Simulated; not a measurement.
# HfB2/GaN/NbN: conductance against the thickness of the layer, part 5 of 7

Wanted: T(E), the conductance and its decay constant for HfB2/GaN/NbN. The lower electrode is HfB2 AlB2(0001), the upper one NbN rock salt(111); the barrier is GaN zinc blende(111) (whole bilayers). In the first transport cell, after relaxation, the nearest pair of electrode and barrier is Hf–N at 2.09 Å, along the normal, at the lower face and Nb–Ga at 3.04 Å, at a slant, at the upper one. All share a net of side 3.217 Å, which strains the lower electrode by +2.1 %, the upper one by +2.9 % and the barrier by +0.0 %, against typed lattice constants near PBE's. The first steps treat the bulk electrodes alone.

PBE DFT, plane waves, PAW files (the session's first sound run).

So far, transmission at the Fermi level (a spin, zone mean): step 5 (T(E) of the junction) 0.00105; step 6 (conductance on a fine mesh, atomic planes in the barrier 4, gap between the …) 0.0109; step 7 (conductance, 43 atoms) 7.5e-4. Also channels of the lower lead: step 5 0.354; step 7 0.297.

## 8. Conductance, atomic planes in the barrier 8, gap between the electrodes 13.17 Å

Level of this step: PBE DFT, plane waves, PAW files; ballistic transmission by layer matching between semi-infinite leads.

System of this step: HfB2/GaN/NbN. The cell holds 45 atoms: 8 Hf, 14 B, 11 N, 4 Ga and 8 Nb. Its edges and angles: a = 3.217 Å, b = 3.217 Å, c = 68.533 Å, α = 90.0°, β = 90.0°, γ = 120.0°. Regions: left electrode, 22 atoms (8 Hf and 14 B); barrier, 8 atoms (4 N and 4 Ga); right electrode, 15 atoms (8 Nb and 7 N). Vacuum lies along c.

Barrier layers are added or taken out in the middle, and the relaxed faces stay.

input.yaml

```yaml
crystal:
  lattice:
    - [3.217, 0.0, 0.0]
    - [-1.6085, 2.786003724, 0.0]
    - [0.0, 0.0, 68.5333367979]
  atoms:
    - { symbol: Hf, position: [0.0, 0.0, 0.1021400727] }
    - { symbol: B, position: [0.33333333, 0.66666667, 0.1272774511] }
    - { symbol: B, position: [0.66666667, 0.33333333, 0.1272774511] }
    - { symbol: Hf, position: [0.0, 0.0, 0.1524148295] }
    - { symbol: B, position: [0.33333333, 0.66666667, 0.1775522079] }
    - { symbol: B, position: [0.66666667, 0.33333333, 0.1775522079] }
    - { symbol: Hf, position: [0.0, 0.0, 0.2026895863] }
    - { symbol: B, position: [0.33333333, 0.66666667, 0.2278269648] }
    - { symbol: B, position: [0.66666667, 0.33333333, 0.2278269648] }
    - { symbol: Hf, position: [0.0, 0.0, 0.2529643432] }
    - { symbol: B, position: [0.33333333, 0.66666667, 0.2781017216] }
    - { symbol: B, position: [0.66666667, 0.33333333, 0.2781017216] }
    - { symbol: Hf, position: [0.0, 0.0, 0.3032391] }
    - { symbol: B, position: [0.33333333, 0.66666667, 0.3283764784] }
    - { symbol: B, position: [0.66666667, 0.33333333, 0.3283764784] }
    - { symbol: Hf, position: [0.0, 0.0, 0.3535138568] }
    - { symbol: B, position: [0.33333333, 0.66666667, 0.3786512353] }
    - { symbol: B, position: [0.66666667, 0.33333333, 0.3786512353] }
    - { symbol: Hf, position: [0.0, 0.0, 0.4037886137] }
    - { symbol: B, position: [0.33333333, 0.66666667, 0.4289259921] }
    - { symbol: B, position: [0.66666667, 0.33333333, 0.4289259921] }
    - { symbol: Hf, position: [0.0, 0.0, 0.4544383098] }
    - { symbol: "N", position: [0.0, 0.0, 0.4850063579] }
    - { symbol: Ga, position: [0.33333333, 0.66666667, 0.4949162571] }
    - { symbol: "N", position: [0.33333333, 0.66666667, 0.5232548271] }
    - { symbol: Ga, position: [0.66666667, 0.33333333, 0.5333211798] }
    - { symbol: "N", position: [0.66666667, 0.33333333, 0.5616462494] }
    - { symbol: Ga, position: [0.0, 0.0, 0.5717126021] }
    - { symbol: "N", position: [0.0, 0.0, 0.6000376717] }
    - { symbol: Ga, position: [0.33333333, 0.66666667, 0.6113678368] }
    - { symbol: Nb, position: [0.66666667, 0.33333333, 0.6465521586] }
    - { symbol: "N", position: [0.0, 0.0, 0.6634443839] }
    - { symbol: Nb, position: [0.33333333, 0.66666667, 0.6814763488] }
    - { symbol: "N", position: [0.66666667, 0.33333333, 0.6995083137] }
    - { symbol: Nb, position: [0.0, 0.0, 0.7175402786] }
    - { symbol: "N", position: [0.33333333, 0.66666667, 0.7355722434] }
    - { symbol: Nb, position: [0.66666667, 0.33333333, 0.7536042083] }
    - { symbol: "N", position: [0.0, 0.0, 0.7716361732] }
    - { symbol: Nb, position: [0.33333333, 0.66666667, 0.7896681381] }
    - { symbol: "N", position: [0.66666667, 0.33333333, 0.8077001029] }
    - { symbol: Nb, position: [0.0, 0.0, 0.8257320678] }
    - { symbol: "N", position: [0.33333333, 0.66666667, 0.8437640327] }
    - { symbol: Nb, position: [0.66666667, 0.33333333, 0.8617959976] }
    - { symbol: "N", position: [0.0, 0.0, 0.8798279625] }
    - { symbol: Nb, position: [0.33333333, 0.66666667, 0.8978599273] }
kpoints:
  mp_grid: { grid: [12, 12, 1] }
scf:
  occupations: { method: fermi_dirac, width: 0.1 }
  max_iter: 150
hamiltonian:
  xc: pbe
output:
  transmission:
    kmesh: [30, 30]
    e_range: [-0.26, 0.27]
    de: 0.0375
    leads: [[9, 12], [37, 39]]
```

Started as:

```console
$ dft run input.yaml --threads 4 --pin off --max-ram 10240MiB --backend cpu --events-out ev --progress --plain --runs-dir out
```

Numbers of over 12 decimals in the logs are rounded to 6 here.

Log:

```text
[...]
Crystal: 45 atoms, lattice volume = 614.235 Å³
Basis set: ecut = 420 eV, 12229 PW (Γ)
Bands: 277, of which v1, the nominal top of the filled ones, is band 231 counted from 1 (230 counted from 0)
Symmetry: 6 space group operations
[...]
k-points: 19 of 144 (time reversal used)
[...]
channels       : 2.966667e-1 a spin
[...]
slowest decay  : 0.0361 /Å at (0.1333, 0.1000)
[...]
filled         : 8.1 meV over the level at which it is neutral
    channels       : 1.888889e0 a spin
[...]
slowest decay  : 0.0032 /Å at (0.2333, 0.2000)
  junction   : crystal 0 to crystal 1, 18.90 to 51.54 Å
    transmission   : 2.343902e-4 a spin
[...]
resistance     : 4.7177e0 Ω µm² beyond half of each lead's own
[key lines of the parts left out:]
SCF converged after 11 iterations
Free energy (F): -183762.579064 eV
Fermi energy:    13.994719 eV
```

Wall time 5.8 min (4 threads of Arm Neoverse V1, shared host); peak memory 4.7 GiB.

One spin. Transmission, zone mean against energy, zero at the Fermi level:

```tsv
energy (eV)	transmission, zone mean
-0.260	6.2e-5
-0.223	4.8e-5
-0.185	6.0e-5
-0.147	6.4e-5
-0.110	1.2e-4
-0.072	2.4e-4
-0.035	2.3e-4
0.003	2.3e-4
0.040	2.4e-4
0.077	2.3e-4
0.115	5.6e-4
0.152	5.3e-4
0.190	5.2e-4
0.228	5.1e-4
0.265	0.00101
```

G = 2.1e11 S/m² (1/G = 4.72 Ω µm²), 0.19 times the step before of this kind. The largest error estimate is 181 %, from the leads' potential steps. In the worse lead the potential repeats within 68 meV, which the program flags as too much for a lead, so G carries that doubt.

## 9. Conductance, atomic planes in the barrier 10, gap between the electrodes 15.8 Å

System of this step: HfB2/GaN/NbN. The cell holds 47 atoms: 8 Hf, 14 B, 12 N, 5 Ga and 8 Nb. Cell: a = 3.217 Å, b = 3.217 Å, c = 71.164 Å, α = 90.0°, β = 90.0°, γ = 120.0°. Regions: left electrode, 22 atoms (8 Hf and 14 B); barrier, 10 atoms (5 N and 5 Ga); right electrode, 15 atoms (8 Nb and 7 N). Vacuum lies along c.

Barrier layers are added or taken out in the middle, and the relaxed faces stay.

input.yaml

```yaml
crystal:
  lattice:
    - [3.217, 0.0, 0.0]
    - [-1.6085, 2.786003724, 0.0]
    - [0.0, 0.0, 71.1644290722]
  atoms:
    - { symbol: Hf, position: [0.0, 0.0, 0.0983637485] }
    - { symbol: B, position: [0.33333333, 0.66666667, 0.1225717474] }
    - { symbol: B, position: [0.66666667, 0.33333333, 0.1225717474] }
    - { symbol: Hf, position: [0.0, 0.0, 0.1467797463] }
    - { symbol: B, position: [0.33333333, 0.66666667, 0.1709877452] }
    - { symbol: B, position: [0.66666667, 0.33333333, 0.1709877452] }
    - { symbol: Hf, position: [0.0, 0.0, 0.1951957441] }
    - { symbol: B, position: [0.33333333, 0.66666667, 0.219403743] }
    - { symbol: B, position: [0.66666667, 0.33333333, 0.219403743] }
    - { symbol: Hf, position: [0.0, 0.0, 0.2436117419] }
    - { symbol: B, position: [0.33333333, 0.66666667, 0.2678197408] }
    - { symbol: B, position: [0.66666667, 0.33333333, 0.2678197408] }
    - { symbol: Hf, position: [0.0, 0.0, 0.2920277397] }
    - { symbol: B, position: [0.33333333, 0.66666667, 0.3162357386] }
    - { symbol: B, position: [0.66666667, 0.33333333, 0.3162357386] }
    - { symbol: Hf, position: [0.0, 0.0, 0.3404437375] }
    - { symbol: B, position: [0.33333333, 0.66666667, 0.3646517365] }
    - { symbol: B, position: [0.66666667, 0.33333333, 0.3646517365] }
    - { symbol: Hf, position: [0.0, 0.0, 0.3888597354] }
    - { symbol: B, position: [0.33333333, 0.66666667, 0.4130677343] }
    - { symbol: B, position: [0.66666667, 0.33333333, 0.4130677343] }
    - { symbol: Hf, position: [0.0, 0.0, 0.4376368102] }
    - { symbol: "N", position: [0.0, 0.0, 0.467074696] }
    - { symbol: Ga, position: [0.33333333, 0.66666667, 0.4766182062] }
    - { symbol: "N", position: [0.33333333, 0.66666667, 0.5039090423] }
    - { symbol: Ga, position: [0.66666667, 0.33333333, 0.5136032217] }
    - { symbol: "N", position: [0.66666667, 0.33333333, 0.5408810564] }
    - { symbol: Ga, position: [0.0, 0.0, 0.5505752357] }
    - { symbol: "N", position: [0.0, 0.0, 0.5778530704] }
    - { symbol: Ga, position: [0.33333333, 0.66666667, 0.5875472498] }
    - { symbol: "N", position: [0.33333333, 0.66666667, 0.6148250845] }
    - { symbol: Ga, position: [0.66666667, 0.33333333, 0.6257363506] }
    - { symbol: Nb, position: [0.0, 0.0, 0.6596198372] }
    - { symbol: "N", position: [0.33333333, 0.66666667, 0.6758875229] }
    - { symbol: Nb, position: [0.66666667, 0.33333333, 0.6932528097] }
    - { symbol: "N", position: [0.0, 0.0, 0.7106180965] }
    - { symbol: Nb, position: [0.33333333, 0.66666667, 0.7279833834] }
    - { symbol: "N", position: [0.66666667, 0.33333333, 0.7453486702] }
    - { symbol: Nb, position: [0.0, 0.0, 0.762713957] }
    - { symbol: "N", position: [0.33333333, 0.66666667, 0.7800792438] }
    - { symbol: Nb, position: [0.66666667, 0.33333333, 0.7974445306] }
    - { symbol: "N", position: [0.0, 0.0, 0.8148098175] }
    - { symbol: Nb, position: [0.33333333, 0.66666667, 0.8321751043] }
    - { symbol: "N", position: [0.66666667, 0.33333333, 0.8495403911] }
    - { symbol: Nb, position: [0.0, 0.0, 0.8669056779] }
    - { symbol: "N", position: [0.33333333, 0.66666667, 0.8842709647] }
    - { symbol: Nb, position: [0.66666667, 0.33333333, 0.9016362515] }
kpoints:
  mp_grid: { grid: [12, 12, 1] }
scf:
  occupations: { method: fermi_dirac, width: 0.1 }
  max_iter: 150
hamiltonian:
  xc: pbe
output:
  transmission:
    kmesh: [30, 30]
    e_range: [-0.26, 0.27]
    de: 0.0375
    leads: [[9, 12], [39, 41]]
```

Log:

```text
[...]
Crystal: 47 atoms, lattice volume = 637.816 Å³
Basis set: ecut = 420 eV, 12657 PW (Γ)
Bands: 288, of which v1, the nominal top of the filled ones, is band 240 counted from 1 (239 counted from 0)
Symmetry: 6 space group operations
[...]
k-points: 19 of 144 (time reversal used)
[...]
channels       : 2.966667e-1 a spin
[...]
slowest decay  : 0.0361 /Å at (0.1333, 0.1000)
[...]
filled         : 8.0 meV over the level at which it is neutral
    channels       : 1.888889e0 a spin
[...]
slowest decay  : 0.0033 /Å at (0.2333, 0.2000)
  junction   : crystal 0 to crystal 1, 18.90 to 54.17 Å
    transmission   : 3.431609e-5 a spin
[...]
resistance     : 2.7841e1 Ω µm² beyond half of each lead's own
[key lines of the parts left out:]
SCF converged after 11 iterations
Free energy (F): -187930.474569 eV
Fermi energy:    13.866701 eV
```

The job ended after 6.3 min (4 threads; peak memory 4.9 GiB; 24 min of CPU time).

One spin. The transmission, zone mean by energy, zero at the Fermi level:

```tsv
energy (eV)	transmission, zone mean
-0.260	7.6e-6
-0.223	7.4e-6
-0.185	1.1e-5
-0.147	1.5e-5
-0.110	2.5e-5
-0.072	2.8e-5
-0.035	2.9e-5
0.003	3.4e-5
0.040	5.7e-5
0.077	6.3e-5
0.115	8.6e-5
0.152	1.3e-4
0.190	1.1e-4
0.228	1.2e-4
0.265	1.7e-4
```

G = 3.6e10 S/m² (1/G = 27.8 Ω µm²), 0.17 times the step before of this kind. The largest error estimate is 159 %, from the leads' potential steps. In the worse lead the potential repeats within 68 meV, which the program flags as too much for a lead, so G carries that doubt.

## 10. Conductance, atomic planes in the barrier 12, gap between the electrodes 18.43 Å

System of this step: HfB2/GaN/NbN. The cell holds 49 atoms: 8 Hf, 14 B, 13 N, 6 Ga and 8 Nb. Cell: a = 3.217 Å, b = 3.217 Å, c = 73.796 Å, α = 90.0°, β = 90.0°, γ = 120.0°. Regions: left electrode, 22 atoms (8 Hf and 14 B); barrier, 12 atoms (6 N and 6 Ga); right electrode, 15 atoms (8 Nb and 7 N). Vacuum lies along c.

Barrier layers are added or taken out in the middle, and the relaxed faces stay.

input.yaml

```yaml
crystal:
  lattice:
    - [3.217, 0.0, 0.0]
    - [-1.6085, 2.786003724, 0.0]
    - [0.0, 0.0, 73.7955213465]
  atoms:
    - { symbol: Hf, position: [0.0, 0.0, 0.094856705] }
    - { symbol: B, position: [0.33333333, 0.66666667, 0.1182015963] }
    - { symbol: B, position: [0.66666667, 0.33333333, 0.1182015963] }
    - { symbol: Hf, position: [0.0, 0.0, 0.1415464875] }
    - { symbol: B, position: [0.33333333, 0.66666667, 0.1648913788] }
    - { symbol: B, position: [0.66666667, 0.33333333, 0.1648913788] }
    - { symbol: Hf, position: [0.0, 0.0, 0.1882362701] }
    - { symbol: B, position: [0.33333333, 0.66666667, 0.2115811613] }
    - { symbol: B, position: [0.66666667, 0.33333333, 0.2115811613] }
    - { symbol: Hf, position: [0.0, 0.0, 0.2349260526] }
    - { symbol: B, position: [0.33333333, 0.66666667, 0.2582709438] }
    - { symbol: B, position: [0.66666667, 0.33333333, 0.2582709438] }
    - { symbol: Hf, position: [0.0, 0.0, 0.2816158351] }
    - { symbol: B, position: [0.33333333, 0.66666667, 0.3049607264] }
    - { symbol: B, position: [0.66666667, 0.33333333, 0.3049607264] }
    - { symbol: Hf, position: [0.0, 0.0, 0.3283056176] }
    - { symbol: B, position: [0.33333333, 0.66666667, 0.3516505089] }
    - { symbol: B, position: [0.66666667, 0.33333333, 0.3516505089] }
    - { symbol: Hf, position: [0.0, 0.0, 0.3749954001] }
    - { symbol: B, position: [0.33333333, 0.66666667, 0.3983402914] }
    - { symbol: B, position: [0.66666667, 0.33333333, 0.3983402914] }
    - { symbol: Hf, position: [0.0, 0.0, 0.4220333859] }
    - { symbol: "N", position: [0.0, 0.0, 0.4504216986] }
    - { symbol: Ga, position: [0.33333333, 0.66666667, 0.4596249463] }
    - { symbol: "N", position: [0.33333333, 0.66666667, 0.4859427597] }
    - { symbol: Ga, position: [0.66666667, 0.33333333, 0.4952913046] }
    - { symbol: "N", position: [0.66666667, 0.33333333, 0.5215965802] }
    - { symbol: Ga, position: [0.0, 0.0, 0.5309451251] }
    - { symbol: "N", position: [0.0, 0.0, 0.5572504008] }
    - { symbol: Ga, position: [0.33333333, 0.66666667, 0.5665989456] }
    - { symbol: "N", position: [0.33333333, 0.66666667, 0.5929042213] }
    - { symbol: Ga, position: [0.66666667, 0.33333333, 0.6022527662] }
    - { symbol: "N", position: [0.66666667, 0.33333333, 0.6285580418] }
    - { symbol: Ga, position: [0.0, 0.0, 0.6390802796] }
    - { symbol: Nb, position: [0.33333333, 0.66666667, 0.6717556904] }
    - { symbol: "N", position: [0.66666667, 0.33333333, 0.687443371] }
    - { symbol: Nb, position: [0.0, 0.0, 0.704189519] }
    - { symbol: "N", position: [0.33333333, 0.66666667, 0.720935667] }
    - { symbol: Nb, position: [0.66666667, 0.33333333, 0.737681815] }
    - { symbol: "N", position: [0.0, 0.0, 0.754427963] }
    - { symbol: Nb, position: [0.33333333, 0.66666667, 0.771174111] }
    - { symbol: "N", position: [0.66666667, 0.33333333, 0.787920259] }
    - { symbol: Nb, position: [0.0, 0.0, 0.804666407] }
    - { symbol: "N", position: [0.33333333, 0.66666667, 0.821412555] }
    - { symbol: Nb, position: [0.66666667, 0.33333333, 0.838158703] }
    - { symbol: "N", position: [0.0, 0.0, 0.854904851] }
    - { symbol: Nb, position: [0.33333333, 0.66666667, 0.871650999] }
    - { symbol: "N", position: [0.66666667, 0.33333333, 0.888397147] }
    - { symbol: Nb, position: [0.0, 0.0, 0.905143295] }
kpoints:
  mp_grid: { grid: [12, 12, 1] }
scf:
  occupations: { method: fermi_dirac, width: 0.1 }
  max_iter: 150
hamiltonian:
  xc: pbe
output:
  transmission:
    kmesh: [30, 30]
    e_range: [-0.26, 0.27]
    de: 0.0375
    leads: [[9, 12], [41, 43]]
```

Log:

```text
[...]
Crystal: 49 atoms, lattice volume = 661.398 Å³
Basis set: ecut = 420 eV, 13171 PW (Γ)
Bands: 299, of which v1, the nominal top of the filled ones, is band 249 counted from 1 (248 counted from 0)
Symmetry: 6 space group operations
[...]
k-points: 19 of 144 (time reversal used)
[...]
channels       : 2.966667e-1 a spin
[...]
slowest decay  : 0.0358 /Å at (0.1333, 0.1000)
[...]
filled         : 8.1 meV over the level at which it is neutral
    channels       : 1.888889e0 a spin
[...]
slowest decay  : 0.0032 /Å at (0.2333, 0.2000)
  junction   : crystal 0 to crystal 1, 19.22 to 56.80 Å
    transmission   : 1.591634e-5 a spin
[...]
resistance     : 6.4253e1 Ω µm² beyond half of each lead's own
[key lines of the parts left out:]
SCF converged after 12 iterations
Free energy (F): -192098.372425 eV
Fermi energy:    13.747816 eV
```

Elapsed: 7 min, on 4 threads; peak memory 5.4 GiB; 26 min of CPU time.

G = 1.6e10 S/m² (1/G = 64.3 Ω µm²), 0.43 times the step before of this kind, a change inside the error estimates. Apart from band edges and resonances, the largest error estimate is 90 %, from the leads' potential steps. For edges and narrow resonances that could lie between the energies solved the program puts 170 %, while dropping every other energy moves G by 1.8 %. In the worse lead the potential repeats within 38 meV, which the program flags as too much for a lead, so G carries that doubt.

## 11. The series together

Times are for 4 threads of Arm Neoverse V1, shared host. Results by setting:

```tsv
no.	gap between the electrodes (Å)	junction conductance (S/m²)	resistance-area product beyond the leads (Ω um²)	time	memory (GiB)
1	7.9	1.16e13	0.08371	4.9 min	4.1
2	10.54	1.12e12	0.8943	5.3 min	4.4
3	13.17	2.12e11	4.718	5.8 min	4.7
4	15.8	3.59e10	27.84	6.3 min	4.9
5	18.43	1.56e10	64.25	7 min	5.4
```

The runs together. Table of transmission, zone mean by energy, zero at the Fermi level:

```tsv
energy (eV)	7.9	10.54	13.17	15.8	18.43
-0.260	0.00478	4.0e-4	6.2e-5	7.6e-6	2.4e-6
-0.223	0.00349	3.8e-4	4.8e-5	7.4e-6	2.4e-6
-0.185	0.00329	6.9e-4	6.0e-5	1.1e-5	2.9e-6
-0.147	0.00303	8.6e-4	6.4e-5	1.5e-5	3.7e-6
-0.110	0.0107	0.00160	1.2e-4	2.5e-5	5.4e-6
-0.072	0.0131	0.00149	2.4e-4	2.8e-5	8.3e-6
-0.035	0.0182	0.00135	2.3e-4	2.9e-5	1.1e-5
0.003	0.0109	7.5e-4	2.3e-4	3.4e-5	1.6e-5
0.040	0.0125	0.00129	2.4e-4	5.7e-5	2.9e-5
0.077	0.0119	0.00160	2.3e-4	6.3e-5	3.1e-5
0.115	0.0199	0.00249	5.6e-4	8.6e-5	3.4e-5
0.152	0.0269	0.00358	5.3e-4	1.3e-4	3.8e-5
0.190	0.0298	0.00340	5.2e-4	1.1e-4	4.4e-5
0.228	0.0284	0.00383	5.1e-4	1.2e-4	5.3e-5
0.265	0.0338	0.00531	0.00101	1.7e-4	6.8e-5
```

## 12. Decay with thickness

This step: Fit of the logarithm of the conductance against the barrier's thickness, from PBE DFT, plane waves, PAW files.

No new run: the logarithm is fitted against the thickness.

Numbers from this step:

* decay constant of the conductance: 0.63 Å⁻¹
* r.m.s. misfit of ln G: 0.36

From the end points alone, β = ln(1.16e+13 / 1.56e+10) / 10.53 Å = 6.62 / 10.53 Å = 0.63 Å⁻¹. One end point carries an error estimate of 174 %; a factor of 2.7 on it would move β by 0.10 Å⁻¹.

[end of part 5 of 7]

[Logs are printed without paths, hosts, clocks, repeated set-up lines and the standing remarks that a program may print on its own settings, such as how far it seeks lower states.]

[Hosts, paths, dates, database ids (printed as entryN), source tags and the programs' standing remarks are cut or masked in the printed files.]
